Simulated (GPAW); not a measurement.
# Pd L₃-edge XANES of CuPd (Skaergaardite, Pm-3m)

Aim: the near-edge shape at the Pd L₃ edge of CuPd (Skaergaardite, Pm-3m), and what the core hole does to it.

Method: X-ray absorption from dipole matrix elements to empty bands, plane-wave PAW LDA, in GPAW 26.7.0.

The database entry behind the starting cell differs from later determinations by our own check (about 0.35 % long), so it need not match the best structure at ambient conditions.

**1. The starting structure**

It takes space group Pm-3m (No. 221, cubic). The conventional cell has a = 2.988 Å, b = 2.988 Å, c = 2.988 Å, α = 90.00°, β = 90.00°, γ = 90.00°. Nearest to Pd lie 8 Cu at 2.59 Å. Nearest to Cu lie 8 Pd at 2.59 Å. Farther neighbours are not listed.

Coordinates:

```
Pd Cu
1.0
     2.98800    0.00000    0.00000
     0.00000    2.98800    0.00000
     0.00000    0.00000    2.98800
Pd Cu
1 1
Cartesian
  1.4940 1.4940 1.4940
  0.0000 0.0000 0.0000
```

**2. Ground state of the crystal**

The ground state comes first: it tells whether the system has a gap, which decides how the excited electron is treated.

scf.py reads:

```python
import numpy as np
from ase import Atoms
from ase.parallel import parprint, paropen
from gpaw import GPAW, PW, FermiDirac, Mixer, MixerDif, setup_paths
from gpaw.test import gen
setup_paths.insert(0, '.')
gen('Pd', name='nch2p', xcname='LDA', corehole=(2, 1, 0), write_xml=True)
from gpaw.mpi import world
world.barrier()

atoms = Atoms('PdCu',
    cell=[[2.988, 0, 0],
     [0, 2.988, 0],
     [0, 0, 2.988]],
    scaled_positions=[[0.5, 0.5, 0.5],
     [0, 0, 0]],
    pbc=True)
atoms.calc = calc = GPAW(legacy_gpaw=True, mode=PW(430), xc='LDA', setups={0: 'nch2p'},
    kpts={'size': (8, 8, 8), 'gamma': True}, occupations=FermiDirac(0.05),
    charge=0, mixer=Mixer(0.1, 5, 50), maxiter=150,
    convergence={'density': 0.0001}, txt='scf.txt')
energy = atoms.get_potential_energy() + calc.get_reference_energy()
ef = calc.get_fermi_level()
out = dict(energy=energy, fermi=ef, forces=atoms.get_forces().tolist())
parprint(f'all-electron energy {energy:.4f} eV, Fermi level {ef:.4f} eV')
ev = np.array([[calc.get_eigenvalues(k, s) for k in range(len(calc.get_ibz_k_points()))] for s in range(calc.get_number_of_spins())])
out['homo'], out['lumo'], out['counts'] = ev[ev < ef].max(), ev[ev > ef].min(), sorted(set((ev < ef).sum((0, 2)).tolist()))
out['filled'] = (ev[:, 0] < ef).sum(1).tolist()
import json
with paropen('out.json', 'w') as f:
    json.dump(out, f)
```

Launch:

```
$ OMP_NUM_THREADS=1 mpirun -n 4 gpaw python scf.py
```

Numbers of over 12 decimals in the logs are rounded to 6 here.

What it wrote:

```text
Input parameters:
  convergence: {density: 0.0001}
  kpts: {gamma: True,
         size: (8, 8, 8)}
  maxiter: 150
  mixer: {backend: pulay,
          beta: 0.1,
          method: separate,
          nmaxold: 5,
          weight: 50}
  mode: {ecut: 430.0,
         name: pw}
  occupations: {fixmagmom: False,
                name: fermi-dirac,
                width: 0.05}
  setups: {0: nch2p}

Initialize ...

[... PAW data sets ...]

Reference energy: -182049.175145  # eV

Spin-paired calculation

[... convergence settings ...]
Symmetries present (total): 48
  [... symmetry matrices ...]

512 k-points: 8 x 8 x 8 Monkhorst-Pack grid + [1/16,1/16,1/16]
35 k-points in the irreducible part of the Brillouin zone
       k-points in crystal coordinates                weights
   0:     0.00000000    0.00000000    0.00000000          1/512
   1:     0.12500000    0.00000000    0.00000000          6/512
   2:     0.12500000    0.12500000    0.00000000         12/512
   3:     0.12500000    0.12500000    0.12500000          8/512
   4:     0.25000000    0.00000000    0.00000000          6/512
   5:     0.25000000    0.12500000    0.00000000         24/512
   6:     0.25000000    0.12500000    0.12500000         24/512
   7:     0.25000000    0.25000000    0.00000000         12/512
   8:     0.25000000    0.25000000    0.12500000         24/512
   9:     0.25000000    0.25000000    0.25000000          8/512
          ...
  34:     0.50000000    0.50000000    0.50000000          1/512

Wave functions: Plane wave expansion
  Cutoff energy: 430.000 eV
  Number of coefficients (min, max): 515, 554
  Pulay-stress correction: 0.000000 eV/Ang^3 (de/decut=0.000000)
  Using FFTW library
  Wavefunction extrapolation:
    Improved wavefunction reuse through dual PAW basis

Occupation numbers: Fermi-Dirac:
  width: 0.0500  # eV

Eigensolver
   Davidson(niter=2)

Densities:
  Coarse grid: 15*15*15 grid
  Fine grid: 30*30*30 grid
  Total Charge: 0.000000

Density mixing:
  Method: separate
  Backend: pulay
  Linear mixing parameter: 0.1
  old densities: 5
  Width of damping distribution: 1.1
  Damping of long wavelength oscillations: 50

[... Hamiltonian set-up ...]
Number of atoms: 2
Number of atomic orbitals: 21
Number of bands in calculation: 21
Number of valence electrons: 27
Bands to converge: occupied

... initialized

Initializing position-dependent things.

Density initialized from atomic densities
Creating initial wave functions:
  21 bands from LCAO basis set

Positions:
   0 Pd     1.494000    1.494000    1.494000    ( 0.0000,  0.0000,  0.0000)
   1 Cu     0.000000    0.000000    0.000000    ( 0.0000,  0.0000,  0.0000)

Unit cell:
           periodic     x           y           z      points  spacing
  1. axis:    yes    2.988000    0.000000    0.000000    15     0.1992
  2. axis:    yes    0.000000    2.988000    0.000000    15     0.1992
  3. axis:    yes    0.000000    0.000000    2.988000    15     0.1992

  Lengths:   2.988000   2.988000   2.988000
  Angles:   90.000000  90.000000  90.000000

Effective grid spacing dv^(1/3) = 0.1992

iter:   1   -12.255241
iter:   2   -11.032402   -1.63  -1.18
iter:   3   -10.109751   -0.90  -1.31
iter:   4   -10.020296   -2.70  -1.97
iter:   5   -10.000801   -2.50  -1.98
iter:   6    -9.967870   -2.75  -2.13
iter:   7    -9.968323   -4.72  -3.34
iter:   8    -9.968049c  -4.46  -2.99
iter:   9    -9.968017c  -5.31  -3.75
iter:  10    -9.967988c  -6.41  -3.97
iter:  11    -9.967982c  -6.81  -4.32c
iter:  12    -9.967984c  -7.59c -4.56c

Converged after 12 iterations.

Dipole moment: (-0.000000, -0.000000, -0.000000) |e|*Ang

Energy contributions relative to reference atoms: (reference = -182049.175145)

Kinetic:        -15.183385
Potential:       +8.068341
External:        +0.000000
XC:              -2.759585
Entropy (-ST):   -0.014857
Local:           -0.085926
SIC:             +0.000000
--------------------------
Free energy:     -9.975413
Extrapolated:    -9.967984

Showing only first 2 kpts
 Kpt  Band  Eigenvalues  Occupancy
  0    11      7.89382    1.76812
  0    12      7.89382    1.76812
  0    13      7.89382    1.76812
  0    14     16.93608    0.00000

  1    11      7.62641    1.99875
  1    12      7.62641    1.99875
  1    13      7.80940    1.95267
  1    14     15.28895    0.00000

Fermi level: 7.99540

No gap
No difference between direct/indirect transitions

Forces in eV/Ang:
  0 Pd   -0.00000   -0.00000   -0.00000
  1 Cu    0.00000    0.00000    0.00000
Scalar-relativistic atomic LDA calculation for Pd (Palladium, Z=46)
Core hole in 2p state (2p occupation: 6.0)
600 radial gridpoints.
|------------------------------------------------|
|------------------------------------------------|
[... the atom generator's iteration count ...]

Energy contributions:
-------------------------
Kinetic:    +5219.350603
XC:          -139.064266
Potential: -10118.547820
-------------------------
Total:      -5038.261483

state      eigenvalue         ekin         rmax
-----------------------------------------------
1s^2.0 :  -885.714847  1123.525566        0.021
2s^2.0 :  -129.403722   230.760054        0.117
2p^6.0 :  -116.220102   221.001669        0.093
3s^2.0 :   -23.311760    63.446738        0.342
3p^6.0 :   -18.958065    58.968997        0.335
3d^10.0:   -11.979024    53.022437        0.282
4s^2.0 :    -3.135499    15.783336        0.850
4p^6.0 :    -1.887839    12.966057        0.909
4d^10.0:    -0.158303     6.447451        1.100
5p^0.0 :    -0.013094     0.359513        4.109
5s^0.0 :    -0.132445     1.206553        2.657
-----------------------------------------------
(units: Bohr and Hartree)

Generating PAW setup
Kinetic energy of the core from tauc = 5197.126256092365
Cutoffs:
rc(s)=2.320
rc(p)=2.570
rc(d)=2.320
rc(vbar)=2.300
rc(comp)=2.250
rc(nct)=2.570

Kinetic energy of the core states: 5077.079754
Charge: 0.0
Core electrons: 30.0
Valence electrons: 16.0
Pseudo-core charge: 0.075350
Shape function alpha=1.975
Pseudo-electron charge 5.689187
state    eigenvalue         norm
--------------------------------
5s(0) :    -0.132445     1.011511
*s    :     0.867555
4p(6) :    -1.887839     0.106328
5p(0) :    -0.013094     0.999271
4d(10):    -0.158303     0.497587
*d    :     0.841697
--------------------------------

Diagonalizing with gridspacing h=0.050

state   all-electron     PAW
-------------------------------
5s:      -0.132445    -0.132631
4p:      -1.887839    -1.888259
4d:      -0.158303    -0.159049
*f:                    0.072864
-------------------------------
all-electron energy -182059.1431 eV, Fermi level 7.9954 eV
```

The job ended after 5.6 s (4 MPI ranks of Arm Neoverse V2, shared host; peak memory 0.16 GiB; 22 s of CPU time).

The mesh shows no gap, so the system is treated as a metal and the core electron is put at the Fermi level (neutral cell).

**3. Spectrum without a core hole, Pd atom 1**

This cheap baseline ignores the attraction of the hole: it shows the absorber's empty states as they are in the ground state. The data set with a hole of occupation 0 only carries the core orbital.

The absorber has 8 Cu at 2.59 Å and 6 Pd at 2.99 Å (cube and octahedron, as in bcc, site symmetry m-3m).

xas.py reads:

```python
import numpy as np
from ase import Atoms
from ase.parallel import parprint, paropen
from gpaw import GPAW, PW, FermiDirac, Mixer, MixerDif, setup_paths
from gpaw.test import gen
setup_paths.insert(0, '.')
gen('Pd', name='nch2p', xcname='LDA', corehole=(2, 1, 0), write_xml=True)
from gpaw.mpi import world
world.barrier()

atoms = Atoms('PdCu',
    cell=[[2.988, 0, 0],
     [0, 2.988, 0],
     [0, 0, 2.988]],
    scaled_positions=[[0.5, 0.5, 0.5],
     [0, 0, 0]],
    pbc=True)
atoms.calc = calc = GPAW(legacy_gpaw=True, mode=PW(430), xc='LDA', setups={0: 'nch2p'},
    kpts={'size': (11, 11, 11), 'gamma': True}, occupations=FermiDirac(0.1),
    charge=0, mixer=Mixer(0.1, 5, 50), maxiter=150,
    convergence={'density': 0.0001}, txt='scf.txt')
energy = atoms.get_potential_energy() + calc.get_reference_energy()
ef = calc.get_fermi_level()
out = dict(energy=energy, fermi=ef, forces=atoms.get_forces().tolist())
parprint(f'all-electron energy {energy:.4f} eV, Fermi level {ef:.4f} eV')
ev = np.array([[calc.get_eigenvalues(k, s) for k in range(len(calc.get_ibz_k_points()))] for s in range(calc.get_number_of_spins())])
out['homo'], out['lumo'], out['counts'] = ev[ev < ef].max(), ev[ev > ef].min(), sorted(set((ev < ef).sum((0, 2)).tolist()))
out['filled'] = (ev[:, 0] < ef).sum(1).tolist()

from ase.units import Ha
from gpaw.xas import dipole_matrix_elements
nb = int(calc.get_number_of_electrons() / 2) + 24
top = nb
nscf = calc.fixed_density(kpts={'size': (9, 9, 9), 'gamma': True},
    convergence={'eigenstates': 1.0}, txt='nscf.txt')
nscf.diagonalize_full_hamiltonian(nbands=nb)
cell = atoms.cell.array
ops = [cell.T @ U.T @ np.linalg.inv(cell.T) for U in nscf.wfs.kd.symmetry.op_scc]
E = np.arange(-25, 34, 0.1)
fwhm = np.interp(E, [4, 25], [2.25, 3.5])
Y, X, zero, highest = 0, 0, 1e9, 1e9
for spin in range(nscf.get_number_of_spins()):
    wfs = nscf.wfs
    A = dipole_matrix_elements(wfs.setups[0])
    eps = np.zeros((wfs.kd.nibzkpts, nb))
    d = np.zeros((3, A.shape[1], wfs.kd.nibzkpts, nb), complex)
    for kpt in wfs.kpt_u:
        if kpt.s == spin and 0 in kpt.P_ani:
            eps[kpt.k] = kpt.eps_n * Ha
            d[:, :, kpt.k] = (kpt.weight * wfs.nspins / 2) ** 0.5 * np.inner(A, kpt.P_ani[0])
    world.sum(eps)
    world.sum(d)
    T = np.einsum('amkn,bmkn->abkn', d, d.conj()).real
    T = sum(np.einsum('ai,ijkn,bj->abkn', R, T, R) for R in ops) / len(ops)
    empty = eps > ef
    zero, highest = min(zero, eps[empty].min()), min(highest, eps[:, top - 1].min())
    lines = [(eps, T, empty)] if spin == 0 else lines + [(eps, T, empty)]
for eps, T, empty in lines:
    f = np.einsum('aakn->akn', T).reshape(3, -1)
    x = eps.ravel() - zero
    w = np.interp(x, E, fwhm) / 2.35482
    g = np.exp(-0.5 * ((E[:, None] - x) / w) ** 2) / (w * (2 * np.pi) ** 0.5)
    Y = Y + (f * empty.ravel()) @ g.T
    X = X + (f * ~empty.ravel()) @ g.T
out.update(E=E.round(2).tolist(), xas=Y.tolist(), xes=X.tolist(), zero=zero, valid=highest - zero, nk=len(eps), nb=nb)
for i in range(0, len(E), 10):
    parprint(f'{E[i]:7.2f}', *(f'{v:10.3e}' for v in Y[:, i]))
import json
with paropen('out.json', 'w') as f:
    json.dump(out, f)
```

Launch:

```
$ OMP_NUM_THREADS=1 mpirun -n 4 gpaw python xas.py
```

What it wrote:

```text
Input parameters:
  convergence: {density: 0.0001}
  kpts: {gamma: True,
         size: (11, 11, 11)}
  maxiter: 150
  mixer: {backend: pulay,
          beta: 0.1,
          method: separate,
          nmaxold: 5,
          weight: 50}
  mode: {ecut: 430.0,
         name: pw}
  occupations: {fixmagmom: False,
                name: fermi-dirac,
                width: 0.1}
  setups: {0: nch2p}

Initialize ...

[...]
*d    :     0.841697
--------------------------------

Diagonalizing with gridspacing h=0.050

state   all-electron     PAW
-------------------------------
5s:      -0.132445    -0.132631
4p:      -1.887839    -1.888259
4d:      -0.158303    -0.159049
*f:                    0.072864
-------------------------------
all-electron energy -182059.1408 eV, Fermi level 8.0697 eV
[...]
32.00  5.044e-06  5.044e-06  5.044e-06
  33.00  4.857e-06  4.857e-06  4.857e-06
[key lines of the parts left out:]
Converged after 12 iterations.
Dipole moment: (-0.000000, -0.000000, -0.000000) |e|*Ang
Free energy:     -9.989899
Fermi level: 8.06975
```

Elapsed: 9.9 s, on 4 MPI ranks; peak memory 0.21 GiB.

The Pd L₃ spectrum, Pd atom 1, no core hole (energy from the lowest empty level; intensity scaled to a mean of 1 over the first 20 eV):

```csv
E (eV),intensity
-2.0,0.03
-1.5,0.09
-1.0,0.22
-0.5,0.44
0.0,0.74
0.5,1.07
1.0,1.35
1.5,1.49
2.0,1.48
2.5,1.37
3.0,1.22
3.5,1.07
4.0,0.92
4.5,0.80
5.0,0.74
5.5,0.79
6.0,0.91
6.5,1.08
7.0,1.21
7.5,1.26
8.0,1.24
8.5,1.19
9.0,1.16
9.5,1.14
10.0,1.13
10.5,1.11
11.0,1.07
11.5,1.02
12.0,0.97
12.5,0.91
13.0,0.85
13.5,0.81
14.0,0.78
14.5,0.77
15.0,0.78
15.5,0.78
16.0,0.78
16.5,0.79
17.0,0.80
17.5,0.82
18.0,0.84
18.5,0.86
19.0,0.87
19.5,0.86
20.0,0.84
20.5,0.82
21.0,0.80
21.5,0.79
22.0,0.79
22.5,0.81
23.0,0.83
23.5,0.85
24.0,0.87
24.5,0.87
25.0,0.86
25.5,0.84
26.0,0.82
26.5,0.80
27.0,0.79
27.5,0.80
28.0,0.81
28.5,0.84
29.0,0.86
29.5,0.89
30.0,0.92
30.5,0.93
31.0,0.94
31.5,0.93
32.0,0.92
```

Main maxima below 30 eV (height): 1.8 eV (1.50), 7.6 eV (1.26), 19.0 eV (0.87) and 24.4 eV (0.87). At an L edge the dipole rule selects empty d (and weakly s) states on the absorber, and the strong line at the onset measures the empty part of its d band.

The same matrix elements for filled bands give the Pd L₃ emission of Pd atom 1 (ground-state approximation; energy from the lowest empty level, largest value 1):

```csv
E (eV),emission
-24.00,0.00
-23.25,0.00
-22.50,0.00
-21.75,0.00
-21.00,0.00
-20.25,0.00
-19.50,0.00
-18.75,0.00
-18.00,0.00
-17.25,0.00
-16.50,0.00
-15.75,0.00
-15.00,0.00
-14.25,0.00
-13.50,0.00
-12.75,0.00
-12.00,0.00
-11.25,0.00
-10.50,0.00
-9.75,0.00
-9.00,0.00
-8.25,0.00
-7.50,0.01
-6.75,0.03
-6.00,0.10
-5.25,0.27
-4.50,0.52
-3.75,0.74
-3.00,0.84
-2.25,0.91
-1.50,0.99
-0.75,0.91
0.00,0.57
0.75,0.23
1.50,0.05
2.25,0.01
3.00,0.00
```

Emission maxima: -1.4 eV (1.00).

**4. Reference energy of the supercell**

The photon energy needs a difference of total energies, so the cell and mesh of the coming hole run are first run without a hole.

scf.py, as its differences from that of step 2:

```diff
@@ -10,11 +10,27 @@
 
-atoms = Atoms('PdCu',
-    cell=[[2.988, 0, 0],
-     [0, 2.988, 0],
-     [0, 0, 2.988]],
-    scaled_positions=[[0.5, 0.5, 0.5],
-     [0, 0, 0]],
+atoms = Atoms('Pd9Cu9',
+    cell=[[2.988, 0, 5.976],
+     [-5.976, 2.988, 0],
+     [0, -5.976, 2.988]],
+    scaled_positions=[[0.38888889, 0.94444444, 0.72222222],
+     [0.83333333, 0.16666667, 0.83333333],
+     [0.72222222, 0.61111111, 0.05555556],
+     [0.61111111, 0.05555556, 0.27777778],
+     [0.27777778, 0.38888889, 0.94444444],
+     [0.5, 0.5, 0.5],
+     [0.16666667, 0.83333333, 0.16666667],
+     [0.05555556, 0.27777778, 0.38888889],
+     [0.94444444, 0.72222222, 0.61111111],
+     [0, 0, 0],
+     [0.44444444, 0.22222222, 0.11111111],
+     [0.33333333, 0.66666667, 0.33333333],
+     [0.22222222, 0.11111111, 0.55555556],
+     [0.88888889, 0.44444444, 0.22222222],
+     [0.11111111, 0.55555556, 0.77777778],
+     [0.77777778, 0.88888889, 0.44444444],
+     [0.66666667, 0.33333333, 0.66666667],
+     [0.55555556, 0.77777778, 0.88888889]],
     pbc=True)
 atoms.calc = calc = GPAW(legacy_gpaw=True, mode=PW(430), xc='LDA', setups={0: 'nch2p'},
-    kpts={'size': (8, 8, 8), 'gamma': True}, occupations=FermiDirac(0.05),
+    kpts={'size': (4, 4, 4), 'gamma': True}, occupations=FermiDirac(0.1),
     charge=0, mixer=Mixer(0.1, 5, 50), maxiter=150,
```

Launch:

```
$ OMP_NUM_THREADS=1 mpirun -n 4 gpaw python scf.py
```

What it wrote:

```text
Input parameters:
  convergence: {density: 0.0001}
  kpts: {gamma: True,
         size: (4, 4, 4)}
  maxiter: 150
  mixer: {backend: pulay,
          beta: 0.1,
          method: separate,
          nmaxold: 5,
          weight: 50}
  mode: {ecut: 430.0,
         name: pw}
  occupations: {fixmagmom: False,
                name: fermi-dirac,
                width: 0.1}
  setups: {0: nch2p}

Initialize ...

[...]
*s    :     0.867555
4p(6) :    -1.887839     0.106328
5p(0) :    -0.013094     0.999271
4d(10):    -0.158303     0.497587
*d    :     0.841697
--------------------------------

Diagonalizing with gridspacing h=0.050

state   all-electron     PAW
-------------------------------
5s:      -0.132445    -0.132631
4p:      -1.887839    -1.888259
4d:      -0.158303    -0.159049
*f:                    0.072864
-------------------------------
all-electron energy -1638532.3029 eV, Fermi level 8.0980 eV
[key lines of the parts left out:]
Converged after 16 iterations.
Dipole moment: (-0.000000, 0.000000, -0.000000) |e|*Ang
Free energy:    -89.921373
Fermi level: 8.09803
```

Elapsed: 3.6 min, on 4 MPI ranks; peak memory 0.52 GiB.

Reference energy: -1638532.303 eV with the cores included.

[end of part 1 of 3]

[Banner, clock and machine lines of the logs are left out without a mark of their own.]

[Logs are printed without paths, hosts, clocks, repeated set-up lines and the standing remarks that a program may print on its own settings, such as how far it seeks lower states.]

[Hosts, paths, dates, database ids (printed as entryN), source tags and the programs' standing remarks are cut or masked in the printed files.]

[Lists of maxima count a maximum above −3 eV only where it reaches 4 % of the highest in the window and stands out from its surroundings by 2 % of it (1.5 % where it reaches 55 %); shoulders and weaker maxima are passed over, and of the rest the first, up to two pre-edge ones and the few strongest are named.]
